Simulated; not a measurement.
# Simulated STM of V monolayer on Mo(100), started antiferromagnetic, part 3 of 4

Aim: Tersoff-Hamann images and vacuum spectra of V monolayer on Mo(100), started antiferromagnetic.

Plane-wave DFT, PBE, built-in PAW (the session's first sound run).

So far. Step 2 (Relaxing the slab): The work function of the upper face is 3.57 eV.

## Step 3: Band densities for the images (continued)

Level of this step: plane-wave DFT, PBE, built-in PAW; Tersoff-Hamann images.

Spin density in the ca plane at fractional y = 0.000, with atoms of Mo and V within 0.2 Å of it.

Values in units of 1e-1 e/Å³, 7 rows by 16 columns, each cell a mean:
```
 0.0  0.0  0.0  0.0  0.0  0.1  0.1  0.2  5.0  2.8  0.1  0.0  0.0  0.0  0.0  0.0
 0.0  0.0  0.0  0.0  0.0  0.1  0.0 -0.1  0.6  0.4  0.1  0.0  0.0  0.0  0.0  0.0
 0.0  0.1  0.0  0.0  0.1  0.1 -0.2 -0.5 -0.1  0.0  0.0  0.0  0.0  0.0  0.0  0.0
 0.0  0.0  0.0  0.1  0.1  0.1 -0.3 -0.6 -0.3  0.0  0.0  0.0  0.0  0.0  0.0  0.0
 0.0  0.1  0.0  0.0  0.1  0.1 -0.1 -0.4  0.0  0.1  0.0  0.0  0.0  0.0  0.0  0.0
 0.0  0.0  0.0  0.0  0.0  0.1  0.0  0.1  1.3  0.9  0.1  0.0  0.0  0.0  0.0  0.0
 0.0  0.0  0.0  0.0  0.0  0.1  0.1  0.3  7.2  3.8  0.1  0.0  0.0  0.0  0.0  0.0
```
Columns run along c (16.0 Å, from fractional 0.30 to 0.95 of the cell), rows up along a (4.5 Å). Atoms in or near the plane, at fractional coordinates: Mo at (0.34, 0.50), Mo at (0.41, 0.00), Mo at (0.47, 0.50), Mo at (0.53, 0.00), Mo at (0.60, 0.50), V at (0.65, 0.00).

Band density in the ca plane at fractional y = 0.000, with atoms of Mo and V within 0.2 Å of it.

Ten steps, logarithmic in the rise over the least value, from '0' (0.000 Å⁻³) to '9' (0.064 Å⁻³), each cell a mean:
```
22222244431122455531135897421000000000000000
22333344421123444421124665321000000000000000
34444433222223322211123343210000000000000000
45666531123443211112333222110000000000000000
46788631124554210013432111000000000000000000
45787520024454200013332100000000000000000000
46788620024554210013332110000000000000000000
46777531124444210013333211100000000000000000
45555432122333221111223332210000000000000000
33333334322223333321123554311000000000000000
22222345431123444531125786421000000000000000
11111144431112455531136998521000000000000000
```
Columns run along c (16.0 Å, from fractional 0.30 to 0.95 of the cell), rows up along a (4.5 Å). Atoms in or near the plane, at fractional coordinates: Mo at (0.34, 0.50), Mo at (0.41, 0.00), Mo at (0.47, 0.50), Mo at (0.53, 0.00), Mo at (0.60, 0.50), V at (0.65, 0.00).

Band density in the ca plane at fractional y = 0.000, with atoms of Mo and V within 0.2 Å of it.

Values in units of 1e-1 Å⁻³, 7 rows by 16 columns, each cell a mean:
```
0.1 0.1 0.4 0.2 0.1 0.5 0.4 0.1 3.0 1.6 0.1 0.0 0.0 0.0 0.0 0.0
0.3 0.5 0.2 0.1 0.2 0.3 0.1 0.2 0.5 0.3 0.1 0.0 0.0 0.0 0.0 0.0
1.0 1.8 0.2 0.2 0.6 0.2 0.1 0.4 0.2 0.1 0.0 0.0 0.0 0.0 0.0 0.0
0.9 1.9 0.2 0.3 0.6 0.2 0.1 0.5 0.2 0.1 0.0 0.0 0.0 0.0 0.0 0.0
0.8 1.5 0.2 0.2 0.5 0.2 0.1 0.3 0.3 0.1 0.0 0.0 0.0 0.0 0.0 0.0
0.2 0.3 0.3 0.1 0.2 0.3 0.2 0.1 0.8 0.6 0.1 0.0 0.0 0.0 0.0 0.0
0.1 0.1 0.4 0.2 0.1 0.5 0.4 0.1 4.2 2.1 0.1 0.0 0.0 0.0 0.0 0.0
```
Columns run along c (16.0 Å, from fractional 0.30 to 0.95 of the cell), rows up along a (4.5 Å). Atoms in or near the plane, at fractional coordinates: Mo at (0.34, 0.50), Mo at (0.41, 0.00), Mo at (0.47, 0.50), Mo at (0.53, 0.00), Mo at (0.60, 0.50), V at (0.65, 0.00).

By hand: a state at energy E under a flat barrier decays with κ = 0.512 √(barrier in eV) Å⁻¹. For the window at +0.05 V the mean barrier is 3.55 − (+0.03) = 3.53 eV, so κ = 0.96 Å⁻¹ for states at the zone centre; the fit gives 0.93 Å⁻¹. It is smaller, as where the barrier has not reached its full height so near the surface.

Over the biases and setpoints the corrugation runs from 0.0032 to 0.23 Å.

## Step 4: Another functional: hamiltonian.xc = "rpbe"

This step: plane-wave DFT, RPBE, built-in PAW; Tersoff-Hamann images, but for the change named below.

The geometry is kept and the functional is RPBE; other changes against the main runs: but for the change named below files.

The input, input.yaml:

```yaml
crystal:
  lattice:
    - [4.4547727215, 0.0, 0.0]
    - [0.0, 4.4547727215, 0.0]
    - [0.0, 0.0, 24.8688636364]
  atoms:
    - { symbol: Mo, position: [0.0, 0.5, 0.3417928589] }
    - { symbol: Mo, position: [0.5, 0.0, 0.3417928589] }
    - { symbol: Mo, position: [0.0, 0.0, 0.4051250651] }
    - { symbol: Mo, position: [0.5, 0.5, 0.4051250651] }
    - { symbol: Mo, position: [0.0, 0.5, 0.4680313127] }
    - { symbol: Mo, position: [0.5, 0.0, 0.4680313127] }
    - { symbol: Mo, position: [0.0, 0.0, 0.5317162036] }
    - { symbol: Mo, position: [0.5, 0.5, 0.5317162043] }
    - { symbol: Mo, position: [0.0, 0.5, 0.5962751875] }
    - { symbol: Mo, position: [0.5, 0.0, 0.5962751875] }
    - { symbol: V, position: [0.0, 0.0, 0.6506383767], spin: 3.0 }
    - { symbol: V, position: [0.5, 0.5, 0.6506384062], spin: -3.0 }
magnetization:
  spin_polarized: true
kpoints:
  mp_grid: { grid: [14, 14, 1] }
hamiltonian:
  xc: rpbe
scf:
  occupations: { method: fermi_dirac, width: 0.05 }
  convergence: { dr2_threshold: 1.0e-09 }
  n_extra_bands: 25
efield:
  axis: 3
  dipole_correction: true
  ramp_position: 0.97
  ramp_width: 0.06
output:
  band_densities: [{ e_range: [-0.4, 0] }, { e_range: [0, 0.4] }]
  write_potential: true
  write_density: true
  volumetric_format: npy
```

The run is started by

```console
$ dft run input.yaml --threads 4 --pin off --max-ram 12288MiB --backend cpu --events-out ev --progress --plain --runs-dir out
```

Numbers of over 12 decimals in the logs are rounded to 6 here.

Log:

```text
[...]
Crystal: 12 atoms, lattice volume = 493.523 Å³
Basis set: ecut = 420 eV, 9723 PW (Γ)
Bands: 108, of which v1, the nominal top of the filled ones, is band 83 counted from 1 (82 counted from 0)
Symmetry: 8 space group operations
k-points: 36 of 196
[...]
Starting moments: Σ|m| = 6 μB on 2 of 12 sites
[...]
SCF iter   1: F=—  HF=-55468.191738 eV  |F-HF|=—  |Δ(HF+E_count)|=         —  Δρ=4.89e-2 (↑4.89e-2 ↓4.89e-2)  dr2=1.52e2  dr2_m=5.62e0  M=-0.000 μB ∫|m|=2.150 μB  β_m=0.30  ethr=3.10e-3  p=0.000 e·Å  D=3.01e-8 V/Å  ΔV_dip=-0.00 eV  dr2_dipole=3.94e1  V_vac-E_F(+/−)=6.31/6.31 eV  ⟨swp⟩=9.0  Hψ=36973  notcnv=0  defer=158
[...]
SCF iter  33: F=-55457.065381 eV  HF=-55457.065381 eV  |F-HF|=1.09e-10  |Δ(HF+E_count)|=  3.20e-10  Δρ=7.02e-8 (↑7.02e-8 ↓5.45e-8)  dr2=1.45e-10  dr2_m=1.07e-11  M=3.042 μB ∫|m|=4.433 μB  ethr=1.00e-12  p=0.041 e·Å  D=1.50e-2 V/Å  ΔV_dip=-0.37 eV  dr2_dipole=4.75e-11  V_vac-E_F(+/−)=3.40/3.77 eV  ⟨swp⟩=10.6  Hψ=29190  notcnv=0
SCF 1 converged in 33 iterations: F = -55457.065381 eV  dr2 = 1.45e-10
[...]
SCF converged after 33 iterations
Magnetization: 3.0416 μB (84.5208 up, 81.4792 down)
Absolute magnetization: 4.4363 μB (∫|ρ↑−ρ↓|, with the PAW one-centre terms)
[...]
Per-site moments (μB) at R_I (Å): [(0.022542, 1.125292), (0.022542, 1.125292), (0.00587098, 1.122775), (0.00587053, 1.122775), (0.047205, 1.122775), (0.047205, 1.122775), (0.069126, 1.127384), (0.069127, 1.127384), (-0.237784, 1.074800), (-0.237784, 1.074800), (1.373992, 1.074800), (1.373991, 1.074800)]
Free energy (F): -55457.065381 eV
[...]
Internal energy: -55456.967156 eV  (E = F + TS)
E sigma→0 (E₀):  -55457.016269 eV
Entropy (-TS):   -0.098225 eV (-8.185 meV/atom)
Fermi energy:    5.416808 eV
Dipole field:    D = 0.014988 V/Å  (p = 0.040877 e·Å, saw-weighted, corrected)
Work function:   Φ+ = 3.3986 eV   Φ− = 3.7714 eV
[...]
--- Band table (eV; the first three rows and the last of 72) ---
  k-point 0 ↑: bands = [... 79 lower, 5.0189, 5.2227, 5.2227, 5.2238, 5.4240, 5.6870, 5.6870, 5.8712, ... 21 higher]
  k-point 1 ↑: bands = [... 79 lower, 5.1293, 5.1491, 5.1510, 5.1965, 5.3851, 5.6291, 5.7093, 5.9273, ... 21 higher]
  k-point 2 ↑: bands = [... 79 lower, 4.9336, 5.0591, 5.0816, 5.3119, 5.4360, 5.7116, 5.7948, 6.0754, ... 21 higher]
  k-point 35 ↓: bands = [... 79 lower, 5.0527, 5.4577, 5.4577, 5.7021, 5.7021, 5.9792, 5.9792, 6.4002, ... 21 higher]
--- Band densities, each state counted as filled ---
  window                                       electrons  max residual (eV)  cut levels
  e_range: [-0.4, 0]                 3.892857 + 2.581633             2.5e-6           0
  e_range: [0, 0.4]                  1.852041 + 2.357143             1.1e-5           0
```

The job ended after 5.4 min (4 threads of Intel Xeon Platinum 8259CL at 2.50GHz (Skylake/Cascade Lake), shared host; peak memory 4.2 GiB; 21 min of CPU time).

Numbers from this step:

| Quantity | Value |
| --- | --- |
| energy at zero smearing | -55457.0163 eV |
| total moment | 3.042 μB |
| work function, upper face | 3.399 eV |
| work function, lower face | 3.771 eV |
| dipole along the normal | 0.04088 e·Å |
| decay constant at -0.4 V | 0.9312 Å⁻¹ |
| decay constant at +0.4 V | 0.8753 Å⁻¹ |
| step between the vacuum levels | -0.3727 eV |

Tip height over the top atom over a1 and a2. Constant current at the density 3.394e-04 e/Å^3, sample bias -0.4 V.

Values in Å, 12 rows by 16 columns, each cell a mean:
```
2.956 2.964 2.980 2.995 3.005 3.009 3.008 3.005 3.005 3.007 3.009 3.008 3.001 2.989 2.973 2.959
2.976 2.983 2.995 3.006 3.013 3.014 3.012 3.008 3.007 3.010 3.013 3.014 3.010 3.001 2.989 2.979
2.997 3.001 3.009 3.016 3.018 3.016 3.010 3.005 3.004 3.007 3.013 3.018 3.018 3.013 3.005 2.999
3.006 3.009 3.014 3.017 3.016 3.010 3.000 2.992 2.990 2.995 3.005 3.013 3.017 3.016 3.012 3.008
3.007 3.009 3.011 3.011 3.006 2.996 2.981 2.970 2.967 2.974 2.988 3.001 3.009 3.012 3.010 3.007
3.004 3.006 3.008 3.006 2.999 2.986 2.969 2.955 2.951 2.960 2.977 2.993 3.003 3.008 3.007 3.005
3.005 3.007 3.009 3.008 3.001 2.989 2.973 2.959 2.956 2.964 2.980 2.995 3.005 3.009 3.008 3.005
3.007 3.010 3.013 3.014 3.010 3.001 2.989 2.979 2.976 2.983 2.995 3.006 3.013 3.014 3.012 3.008
3.004 3.007 3.013 3.018 3.018 3.013 3.005 2.999 2.997 3.001 3.009 3.016 3.018 3.016 3.010 3.005
2.990 2.995 3.005 3.013 3.017 3.016 3.012 3.008 3.006 3.009 3.014 3.017 3.016 3.010 3.000 2.992
2.967 2.974 2.988 3.001 3.009 3.012 3.010 3.007 3.007 3.009 3.011 3.011 3.006 2.996 2.981 2.970
2.951 2.960 2.977 2.993 3.003 3.008 3.007 3.005 3.004 3.006 3.008 3.006 2.999 2.986 2.969 2.955
```
Columns: a1 from 0 to 0.967; rows upwards: a2 from 0 to 0.967.

Tip height over the top atom over a1 and a2. Constant current at the density 4.319e-04 e/Å^3, sample bias -0.4 V, tip polarisation 0.4 along the up spin.

Ten even steps from '0' (2.965 Å) to '9' (3.021 Å), each cell a mean:
```
001235566665443334456666553210
112345677766544444566777654321
334567788877655555677888776543
555678899988766666788999887655
666789999998776667789999998766
667789999998766666789999998776
666788999987655555678999988766
556678888876544344567888887665
445567777665422222456677776554
344556666654210001245666665544
334456666543210001234566665443
334456666553210001235566665443
444566777654321112345677766544
555677888776543334567788877655
666788999887655555678899988766
667789999998766666789999998776
666789999998776667789999998766
555678999988766666788999987655
344567888887665556678888876544
222456677776554445567777665422
001245666665544344556666654210
001234566665443334456666543210
```
Columns: a1 from 0 to 0.967; rows upwards: a2 from 0 to 0.967.

Tip height over the top atom over a1 and a2. Constant current at the density 5.411e-04 e/Å^3, sample bias +0.4 V.

Ten even steps from '_' (2.984 Å) to '@' (3.006 Å), each cell a mean:
```
@@@@@@@@@@@@%%####++==--....______....--==++####%%@@@@@@@@@@
@@@@@@@@@@@@%%%%##**++==::..........::==++**##%%%%@@@@@@@@@@
@@@@@@@@@@@@@@@@%%##**++==----::----==++**##%%@@@@@@@@@@@@@@
@@@@@@@@@@@@@@@@@@%%##**++++++==++++++**##%%@@@@@@@@@@@@@@@@
%%%%%%%%@@@@@@@@@@@@%%####**********####%%@@@@@@@@@@@@%%%%%%
****####%%@@@@@@@@@@@@@@%%%%######%%%%@@@@@@@@@@@@@@%%####**
==++++****##%%@@@@@@@@@@@@%%%%%%%%%%@@@@@@@@@@@@%%##****++++
----====++**##%%@@@@@@@@@@@@@@@@@@@@@@@@@@@@@@%%##**++====--
....::--==++**##%%@@@@@@@@@@@@@@@@@@@@@@@@@@%%##**++==--::..
____..::--==++##%%%%@@@@@@@@@@@@@@@@@@@@@@%%%%##++==--::..__
______..::==++**##%%@@@@@@@@@@@@@@@@@@@@@@%%##**++==::..____
____....--==++####%%@@@@@@@@@@@@@@@@@@@@@@%%####++==--....__
......::==++**##%%%%@@@@@@@@@@@@@@@@@@@@@@%%%%##**++==::....
::----==++**##%%@@@@@@@@@@@@@@@@@@@@@@@@@@@@@@%%##**++==----
==++++++**##%%@@@@@@@@@@@@@@@@@@@@@@@@@@@@@@@@@@%%##**++++++
******####%%@@@@@@@@@@@@%%%%%%%%%%%%%%@@@@@@@@@@@@%%####****
####%%%%@@@@@@@@@@@@@@%%####******####%%@@@@@@@@@@@@@@%%%%##
%%%%%%@@@@@@@@@@@@%%##****++++==++++****##%%@@@@@@@@@@@@%%%%
@@@@@@@@@@@@@@@@%%##**++====------====++**##%%@@@@@@@@@@@@@@
@@@@@@@@@@@@@@%%##**++==--::......::--==++**##%%@@@@@@@@@@@@
@@@@@@@@@@@@%%%%##++==--::..______..::--==++##%%%%@@@@@@@@@@
@@@@@@@@@@@@%%##**++==::..__________..::==++**##%%@@@@@@@@@@
```
Columns: a1 from 0 to 0.967; rows upwards: a2 from 0 to 0.967.

Tip height over the top atom over a1 and a2. Constant current at the density 6.480e-04 e/Å^3, sample bias +0.4 V, tip polarisation 0.4 along the up spin.

Values in Å, 12 rows by 16 columns, each cell a mean:
```
3.032 3.029 3.022 3.011 2.997 2.981 2.966 2.955 2.953 2.959 2.972 2.988 3.004 3.017 3.026 3.031
3.023 3.021 3.018 3.010 3.001 2.989 2.978 2.971 2.969 2.974 2.983 2.995 3.005 3.014 3.020 3.022
3.005 3.006 3.007 3.007 3.005 3.001 2.997 2.994 2.993 2.995 2.999 3.003 3.006 3.007 3.007 3.006
2.984 2.987 2.993 3.000 3.006 3.010 3.012 3.013 3.013 3.013 3.012 3.009 3.004 2.997 2.990 2.985
2.961 2.967 2.978 2.992 3.005 3.016 3.023 3.027 3.028 3.025 3.020 3.011 2.999 2.985 2.972 2.963
2.949 2.956 2.970 2.987 3.004 3.017 3.027 3.032 3.033 3.030 3.023 3.011 2.996 2.979 2.963 2.952
2.953 2.959 2.972 2.988 3.004 3.017 3.026 3.031 3.032 3.029 3.022 3.011 2.997 2.981 2.966 2.955
2.969 2.974 2.983 2.995 3.005 3.014 3.020 3.022 3.023 3.021 3.018 3.010 3.001 2.989 2.978 2.971
2.993 2.995 2.999 3.003 3.006 3.007 3.007 3.006 3.005 3.006 3.007 3.007 3.005 3.001 2.997 2.994
3.013 3.013 3.012 3.009 3.004 2.997 2.990 2.985 2.984 2.987 2.993 3.000 3.006 3.010 3.012 3.013
3.028 3.025 3.020 3.011 2.999 2.985 2.972 2.963 2.961 2.967 2.978 2.992 3.005 3.016 3.023 3.027
3.033 3.030 3.023 3.011 2.996 2.979 2.963 2.952 2.949 2.956 2.970 2.987 3.004 3.017 3.027 3.032
```
Columns: a1 from 0 to 0.967; rows upwards: a2 from 0 to 0.967.

Site moment by atom:

```
atom  site moment (μB)
 Mo1              0.02
 Mo2              0.02
 Mo3              0.01
 Mo4              0.01
 Mo5              0.05
 Mo6              0.05
 Mo7              0.07
 Mo8              0.07
 Mo9             -0.24
Mo10             -0.24
 V11              1.37
 V12              1.37
```

The work function comes to 3.40 eV, -0.15 eV from the first level.

[end of part 3 of 4]

[Logs are printed without paths, hosts, clocks, repeated set-up lines and the standing remarks that a program may print on its own settings, such as how far it seeks lower states.]

[Hosts, paths, dates, database ids (printed as entryN), source tags and the programs' standing remarks are cut or masked in the printed files.]
